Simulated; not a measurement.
# Simulated STM of Cr monolayer on Ru(0001), started antiferromagnetic, part 4 of 5

What would an STM show on Cr monolayer on Ru(0001), started antiferromagnetic at several biases?

Plane-wave DFT, PBE, built-in PAW (the session's first sound run).

So far, work function, upper face (eV): step 2 (relaxing the slab, PBE) 4.70; step 3 (images and spectra, PBE) 4.71; step 4 (another functional: hamiltonian.xc = "r2scan") 4.76.

## Step 5: Another functional: hamiltonian.xc = "lda"

This step: plane-wave DFT, LDA, built-in PAW; Tersoff-Hamann images, but for the change named below.

The geometry is kept and the functional is LDA; other changes against the main runs: but for the change named below files.

File input.yaml:

```yaml
crystal:
  lattice:
    - [5.4, 0.0, 0.0]
    - [1.35, 2.3382685902, 0.0]
    - [0.0, 0.0, 25.4920843836]
  atoms:
    - { symbol: Ru, position: [0.0, 0.0, 0.3334368376] }
    - { symbol: Ru, position: [0.5, 0.0, 0.3334368376] }
    - { symbol: Ru, position: [0.33333333, 0.66666667, 0.4173217003] }
    - { symbol: Ru, position: [0.83333333, 0.66666667, 0.4173217003] }
    - { symbol: Ru, position: [-0.0003879293, 0.0003879293, 0.5008725578] }
    - { symbol: Ru, position: [0.4996120701, 0.0003879299, 0.5008725577] }
    - { symbol: Ru, position: [0.3349813136, 0.6650186864, 0.5870267104] }
    - { symbol: Ru, position: [0.8349813126, 0.6650186874, 0.5870267099] }
    - { symbol: Cr, position: [-0.0039829508, 0.0039829508, 0.6679271277], spin: 3.0 }
    - { symbol: Cr, position: [0.4960170493, 0.0039829507, 0.6679271286], spin: -3.0 }
magnetization:
  spin_polarized: true
kpoints:
  mp_grid: { grid: [12, 24, 1] }
hamiltonian:
  xc: lda
scf:
  occupations: { method: fermi_dirac, width: 0.05 }
  convergence: { dr2_threshold: 1.0e-09 }
  n_extra_bands: 22
efield:
  axis: 3
  dipole_correction: true
  ramp_position: 0.97
  ramp_width: 0.06
output:
  band_densities: [{ e_range: [-0.4, 0] }, { e_range: [0, 0.4] }]
  write_potential: true
  write_density: true
  volumetric_format: npy
```

On the command line:

```sh
$ dft run input.yaml --threads 8 --pin off --max-ram 12288MiB --backend cpu --events-out ev --progress --plain --runs-dir out
```

Numbers of over 12 decimals in the logs are rounded to 6 here.

The program printed:

```text
[...]
Crystal: 10 atoms, lattice volume = 321.880 Å³
Basis set: ecut = 420 eV, 6291 PW (Γ)
Bands: 100, of which v1, the nominal top of the filled ones, is band 78 counted from 1 (77 counted from 0)
Symmetry: 2 space group operations
k-points: 85 of 288 (time reversal used)
[...]
Starting moments: Σ|m| = 6 μB on 2 of 10 sites
[...]
SCF iter   1: F=—  HF=-52717.749814 eV  |F-HF|=—  |Δ(HF+E_count)|=         —  Δρ=6.81e-2 (↑6.81e-2 ↓6.81e-2)  dr2=5.51e1  dr2_m=6.85e0  M=0.001 μB ∫|m|=1.513 μB  β_m=0.30  ethr=3.10e-3  p=-0.000 e·Å  D=-5.14e-7 V/Å  ΔV_dip=0.00 eV  dr2_dipole=7.20e0  V_vac-E_F(+/−)=6.33/6.33 eV  ⟨swp⟩=7.6  Hψ=69634  notcnv=0  defer=399
[...]
SCF iter  19: F=-52706.123119 eV  HF=-52706.123119 eV  |F-HF|=6.55e-11  |Δ(HF+E_count)|=  9.46e-11  Δρ=1.54e-8 (↑1.49e-8 ↓1.54e-8)  dr2=4.86e-12  dr2_m=3.46e-13  M=-0.000 μB ∫|m|=3.756 μB  ethr=1.00e-12  p=0.028 e·Å  D=1.58e-2 V/Å  ΔV_dip=-0.40 eV  dr2_dipole=1.96e-16  V_vac-E_F(+/−)=5.03/5.44 eV  ⟨swp⟩=1.2  Hψ=35161  notcnv=0
SCF 1 converged in 19 iterations: F = -52706.123119 eV  dr2 = 4.86e-12
[...]
SCF converged after 19 iterations
[...]
Magnetization: -0.0000 μB (78.0000 up, 78.0000 down)
Absolute magnetization: 3.7585 μB (∫|ρ↑−ρ↓|, with the PAW one-centre terms)
[...]
Per-site moments (μB) at R_I (Å): [(-4.3315924018165416e-5, 1.091587), (4.3315114082067673e-5, 1.091587), (0.011013, 1.088530), (-0.011013, 1.088530), (-0.015520, 1.088530), (0.015520, 1.088530), (0.020120, 1.063163), (-0.020120, 1.063163), (1.576916, 1.063163), (-1.576916, 1.063163)]
Free energy (F): -52706.123119 eV
[...]
Internal energy: -52706.036147 eV  (E = F + TS)
E sigma→0 (E₀):  -52706.079633 eV
Entropy (-TS):   -0.086972 eV (-8.697 meV/atom)
Fermi energy:    6.194199 eV
Dipole field:    D = 0.015846 V/Å  (p = 0.028187 e·Å, saw-weighted, corrected)
Work function:   Φ+ = 5.0346 eV   Φ− = 5.4385 eV
[...]
--- Band table (eV; the first three rows and the last of 170) ---
  k-point 0 ↑: bands = [... 74 lower, 5.8172, 5.8696, 6.0848, 6.3885, 6.4381, 6.5605, 6.8546, 6.9291, ... 18 higher]
  k-point 1 ↑: bands = [... 74 lower, 5.7796, 5.8509, 6.0688, 6.2458, 6.4137, 6.5721, 6.6969, 6.8510, ... 18 higher]
  k-point 2 ↑: bands = [... 74 lower, 5.6908, 5.8088, 5.9727, 6.0032, 6.2733, 6.4073, 6.5686, 6.6184, ... 18 higher]
  k-point 84 ↓: bands = [... 74 lower, 5.5407, 5.8030, 6.2921, 6.3056, 6.3323, 6.6521, 6.7405, 7.2425, ... 18 higher]
--- Band densities, each state counted as filled ---
  window                                       electrons  max residual (eV)  cut levels
  e_range: [-0.4, 0]                 2.572917 + 2.572917             3.9e-6           0
  e_range: [0, 0.4]                  2.444444 + 2.444444             1.5e-5           0
```

Wall time 6.9 min (8 threads of Arm Neoverse N1, shared host); peak memory 5.5 GiB.

Numbers from this step:

```
energy at zero smearing        : -52706.0796 eV
work function, upper face      : 5.035 eV
work function, lower face      : 5.439 eV
dipole along the normal        : 0.02819 e·Å
decay constant at -0.4 V       : 1.177 Å⁻¹
decay constant at +0.4 V       : 1.141 Å⁻¹
step between the vacuum levels : -0.4039 eV
```

Tip height over the top atom over a1 and a2. Constant current at the density 2.187e-03 e/Å^3, sample bias -0.4 V.

Values in Å, 12 rows by 16 columns, each cell a mean:
```
2.505 2.507 2.506 2.504 2.500 2.498 2.499 2.501 2.505 2.507 2.506 2.504 2.500 2.498 2.499 2.501
2.504 2.506 2.507 2.505 2.502 2.500 2.500 2.502 2.504 2.506 2.507 2.505 2.502 2.500 2.500 2.502
2.503 2.505 2.505 2.505 2.504 2.502 2.502 2.502 2.503 2.505 2.505 2.505 2.504 2.502 2.502 2.502
2.502 2.502 2.503 2.504 2.503 2.503 2.503 2.502 2.502 2.502 2.503 2.504 2.503 2.503 2.503 2.502
2.501 2.500 2.500 2.500 2.501 2.502 2.503 2.502 2.501 2.500 2.500 2.500 2.501 2.502 2.503 2.502
2.500 2.498 2.496 2.497 2.498 2.500 2.502 2.502 2.500 2.498 2.496 2.497 2.498 2.500 2.502 2.502
2.500 2.497 2.494 2.493 2.495 2.498 2.501 2.502 2.500 2.497 2.494 2.493 2.495 2.498 2.501 2.502
2.501 2.497 2.494 2.491 2.492 2.495 2.499 2.502 2.501 2.497 2.494 2.491 2.492 2.495 2.499 2.502
2.502 2.499 2.495 2.492 2.491 2.494 2.498 2.501 2.502 2.499 2.495 2.492 2.491 2.494 2.498 2.501
2.503 2.502 2.497 2.493 2.492 2.493 2.497 2.501 2.503 2.502 2.497 2.493 2.492 2.493 2.497 2.501
2.504 2.504 2.501 2.497 2.493 2.494 2.497 2.501 2.504 2.504 2.501 2.497 2.493 2.494 2.497 2.501
2.505 2.506 2.504 2.500 2.496 2.495 2.497 2.501 2.505 2.506 2.504 2.500 2.496 2.495 2.497 2.501
```
Columns: a1 from 0 to 0.95; rows upwards: a2 from 0 to 0.95.

Tip height over the top atom over a1 and a2. Constant current at the density 2.187e-03 e/Å^3, sample bias -0.4 V, tip polarisation 0.4 along the up spin.

Values in Å, 12 rows by 16 columns, each cell a mean:
```
2.55 2.55 2.55 2.53 2.50 2.48 2.46 2.45 2.45 2.45 2.46 2.48 2.50 2.51 2.53 2.55
2.55 2.55 2.55 2.53 2.51 2.49 2.47 2.46 2.45 2.45 2.46 2.48 2.50 2.51 2.53 2.54
2.55 2.55 2.54 2.53 2.51 2.49 2.47 2.46 2.45 2.45 2.46 2.48 2.49 2.51 2.53 2.54
2.54 2.54 2.54 2.53 2.51 2.49 2.48 2.47 2.46 2.46 2.46 2.48 2.49 2.51 2.53 2.54
2.54 2.54 2.53 2.52 2.51 2.49 2.48 2.47 2.46 2.46 2.46 2.48 2.50 2.51 2.52 2.53
2.54 2.53 2.52 2.51 2.50 2.49 2.48 2.47 2.46 2.46 2.47 2.48 2.50 2.51 2.53 2.53
2.54 2.53 2.52 2.51 2.49 2.48 2.47 2.46 2.46 2.46 2.47 2.48 2.50 2.51 2.53 2.54
2.54 2.53 2.52 2.50 2.49 2.47 2.47 2.46 2.46 2.46 2.47 2.48 2.50 2.52 2.53 2.54
2.54 2.54 2.52 2.50 2.48 2.47 2.46 2.45 2.45 2.46 2.47 2.48 2.50 2.52 2.53 2.54
2.55 2.54 2.53 2.51 2.48 2.47 2.46 2.45 2.45 2.46 2.47 2.48 2.50 2.52 2.53 2.55
2.55 2.55 2.53 2.51 2.49 2.47 2.45 2.45 2.45 2.45 2.46 2.48 2.50 2.52 2.53 2.55
2.55 2.55 2.54 2.52 2.50 2.47 2.46 2.45 2.45 2.45 2.46 2.48 2.50 2.52 2.53 2.55
```
Columns: a1 from 0 to 0.95; rows upwards: a2 from 0 to 0.95.

Tip height over the top atom over a1 and a2. Constant current at the density 1.513e-03 e/Å^3, sample bias +0.4 V.

Ten even steps from '0' (2.480 Å) to '9' (2.516 Å):
```
99865456899986545689
88865445688886544568
88865333568886533356
67765322356776532235
56765311235676531123
45665310124566531012
34565310013456531001
13555420001355542000
13455431001345543100
12456542101245654210
12356653211235665321
12356665321235666532
33356776533335677653
43456787654345678765
54456788865445678886
65556789886555678988
86556789998655678999
87656689998765668999
98765678999876567899
98765567899876556789
```
Columns: a1 from 0 to 0.95; rows upwards: a2 from 0 to 0.95.

Tip height over the top atom over a1 and a2. Constant current at the density 1.513e-03 e/Å^3, sample bias +0.4 V, tip polarisation 0.4 along the up spin.

Ten even steps from '_' (2.45 Å) to '@' (2.57 Å):
```
@@@@%%##**==--::..__________..--==**%%@@
@@@@@@##**==--::..__________..::==++##%%
%%@@%%##**++--::..__________....--==**##
%%%%%%##**++--::..____________..::==++##
##%%%%##**++--::..__________....::--==**
**######**++--::..________......::::==++
++**##****++--::..____..........::::--==
++++****++==--::....__....::::::::::--==
==++++++++==--::..........::::----------
====++++++==--::........::::----========
======++====--::..__....::----==========
++==========--::..____..::--==++++++++++
++++======----::..____..::--==++********
**++++====----::..____..::--==++**######
##**++++==----::..____....--==++####%%##
%%##**++==----::..______..::==++##%%%%%%
%%%%##++==----::..______..::--++##%%@@@@
@@%%##**++==--::..________::--++**%%@@@@
@@@@%%**++==--::..________..::==**##@@@@
@@@@%%##++==--::..________..::--++##%%@@
```
Columns: a1 from 0 to 0.95; rows upwards: a2 from 0 to 0.95.

Site moment by atom:

```
atom  site moment (μB)
 Ru1              0.00
 Ru2              0.00
 Ru3              0.01
 Ru4             -0.01
 Ru5             -0.02
 Ru6              0.02
 Ru7              0.02
 Ru8             -0.02
 Cr9              1.58
Cr10             -1.58
```

The work function comes to 5.03 eV, +0.32 eV from the first level.

## Step 6: Varying the input

This step: plane-wave DFT, PBE, built-in PAW; Tersoff-Hamann images.

A run with a changed input: it repeats the earlier run that gave the images with kpoints.mp_grid.grid from [12, 24, 1] to [3, 6, 1]; its output block differs too.

input.yaml: that of step 5 with these lines changed.

```diff
@@ -19,5 +19,5 @@
 kpoints:
-  mp_grid: { grid: [12, 24, 1] }
+  mp_grid: { grid: [3, 6, 1] }
 hamiltonian:
-  xc: lda
+  xc: pbe
 scf:
```

The program printed:

```text
[...]
Crystal: 10 atoms, lattice volume = 321.880 Å³
Basis set: ecut = 420 eV, 6291 PW (Γ)
Bands: 100, of which v1, the nominal top of the filled ones, is band 78 counted from 1 (77 counted from 0)
Symmetry: 2 space group operations
k-points: 8 of 18 (time reversal used)
[...]
Starting moments: Σ|m| = 6 μB on 2 of 10 sites
[...]
SCF iter   1: F=—  HF=-53789.185364 eV  |F-HF|=—  |Δ(HF+E_count)|=         —  Δρ=5.82e-2 (↑5.82e-2 ↓5.81e-2)  dr2=4.87e1  dr2_m=4.03e0  M=0.000 μB ∫|m|=2.609 μB  β_m=0.30  ethr=3.10e-3  p=-0.000 e·Å  D=-5.14e-7 V/Å  ΔV_dip=0.00 eV  dr2_dipole=7.08e0  V_vac-E_F(+/−)=6.02/6.02 eV  ⟨swp⟩=7.7  Hψ=6511  notcnv=0  defer=33
[...]
SCF iter  19: F=-53780.100798 eV  HF=-53780.100798 eV  |F-HF|=2.91e-10  |Δ(HF+E_count)|=  3.27e-10  Δρ=1.23e-7 (↑1.23e-7 ↓1.20e-7)  dr2=4.36e-10  dr2_m=2.43e-11  M=-0.000 μB ∫|m|=5.691 μB  ethr=1.00e-12  p=0.017 e·Å  D=9.70e-3 V/Å  ΔV_dip=-0.25 eV  dr2_dipole=9.23e-11  V_vac-E_F(+/−)=4.68/4.93 eV  ⟨swp⟩=12.0  Hψ=4879  notcnv=0
SCF 1 converged in 19 iterations: F = -53780.100798 eV  dr2 = 4.36e-10
[...]
SCF iter   2: F=—  HF=-53935.666975 eV  |F-HF|=—  |Δ(HF+E_count)|=    1.56e2  Δρ=1.57e-1 (↑1.57e-1 ↓1.57e-1)  dr2=9.73e3  dr2_m=2.22e-1  M=0.000 μB ∫|m|=0.042 μB  ethr=6.41e-7  p=-1.180 e·Å  D=-6.64e-1 V/Å  ΔV_dip=16.92 eV  dr2_dipole=5.57e3  V_vac-E_F(+/−)=14.68/-2.23 eV  ⟨swp⟩=2.0  Hψ=13728  notcnv=0
[...]
spin=Collinear: Resta preconditioning applied to the charge; magnetization (m = ρ↑ − ρ↓) channel mixes plain (no charge-response kernel on spin).
SCF iter   3: F=—  HF=-53784.495295 eV  |F-HF|=—  |Δ(HF+E_count)|=    1.51e2  Δρ=4.31e-2 (↑4.31e-2 ↓4.31e-2)  dr2=2.81e2  dr2_m=6.39e-2  M=-0.003 μB ∫|m|=1.974 μB  ethr=5.21e-6  p=0.154 e·Å  D=8.64e-2 V/Å  ΔV_dip=-2.20 eV  dr2_dipole=1.35e-1  V_vac-E_F(+/−)=5.40/7.61 eV  ⟨swp⟩=1.5  Hψ=11988  notcnv=0
an SCF towards the filling of the open d shells in which the orbitals that avoid the neighbouring atoms hold both spins ahead of the others, with the run's symmetry operations kept, reached no lower state that the run goes on to. This is no proof of a minimum
[...]
SCF converged after 19 iterations
Magnetization: -0.0000 μB (78.0000 up, 78.0000 down)
Absolute magnetization: 5.6922 μB (∫|ρ↑−ρ↓|, with the PAW one-centre terms)
[...]
Per-site moments (μB) at R_I (Å): [(0.030019, 1.091587), (-0.030019, 1.091587), (0.030885, 1.088530), (-0.030885, 1.088530), (-0.034632, 1.088530), (0.034632, 1.088530), (0.074591, 1.063163), (-0.074591, 1.063163), (2.308777, 1.063163), (-2.308777, 1.063163)]
Free energy (F): -53780.100798 eV
[...]
Internal energy: -53780.030898 eV  (E = F + TS)
E sigma→0 (E₀):  -53780.065848 eV
Entropy (-TS):   -0.069901 eV (-6.990 meV/atom)
Fermi energy:    6.617089 eV
Dipole field:    D = 0.009691 V/Å  (p = 0.017239 e·Å, saw-weighted, corrected)
Work function:   Φ+ = 4.6826 eV   Φ− = 4.9297 eV
[...]
--- Band table (eV; the first three rows and the last of 16) ---
  k-point 0 ↑: bands = [... 74 lower, 6.0942, 6.3044, 6.5502, 6.6466, 6.7711, 7.0119, 7.0955, 7.2693, ... 18 higher]
  k-point 1 ↑: bands = [... 74 lower, 5.6200, 5.7350, 5.8353, 6.1120, 6.2391, 6.3341, 6.6124, 6.8136, ... 18 higher]
  k-point 2 ↑: bands = [... 74 lower, 6.1268, 6.4948, 6.8255, 6.8389, 6.8814, 6.9387, 7.0879, 7.1447, ... 18 higher]
  k-point 7 ↓: bands = [... 74 lower, 5.7831, 5.8462, 6.0159, 6.2244, 6.3020, 6.5715, 6.7472, 6.8199, ... 18 higher]
--- Band densities, each state counted as filled ---
  window                                       electrons  max residual (eV)  cut levels
  e_range: [-0.4, 0]                 2.166667 + 2.166667             2.9e-6           0
  e_range: [0, 0.4]                  2.944444 + 2.944444             2.1e-5           0
```

Run time: 70 s. Hardware: 8 threads; peak memory 2 GiB; 8.6 min of CPU time.

```
                                                     quantity  this run  earlier run  difference
                               work function, upper face (eV)     4.683        4.714      -0.031
                               work function, lower face (eV)     4.930        5.076       -0.15
                                dipole along the normal (e·Å)   0.01724      0.02524     -0.0080
                               decay constant at -0.4 V (Å⁻¹)     1.158        1.136       0.022
               corrugation at -0.4 V, setpoint from 2.5 Å (Å)   0.02094      0.02497     -0.0040
corrugation at -0.4 V, setpoint from 2.5 Å, polarised tip (Å)    0.1949       0.1763       0.019
                               decay constant at +0.4 V (Å⁻¹)     1.068        1.098      -0.030
               corrugation at +0.4 V, setpoint from 2.5 Å (Å)   0.05658      0.04869      0.0079
```

What moves beyond 0.01 in its unit (for the dipole 0.5 % and 5e-5 e·Å, for corrugations under 0.1 Å a tenth of their size): dipole along the normal (-0.00801 e·Å), work function, lower face (-0.146 eV), work function, upper face (-0.0312 eV), decay constant at +0.4 V (-0.0298 Å⁻¹) and decay constant at -0.4 V (+0.0218 Å⁻¹), among others.

The change shows in the results, which are not taken further.

(Continued in part 5 of 5.)

[Logs are printed without paths, hosts, clocks, repeated set-up lines and the standing remarks that a program may print on its own settings, such as how far it seeks lower states.]

[Hosts, paths, dates, database ids (printed as entryN), source tags and the programs' standing remarks are cut or masked in the printed files.]
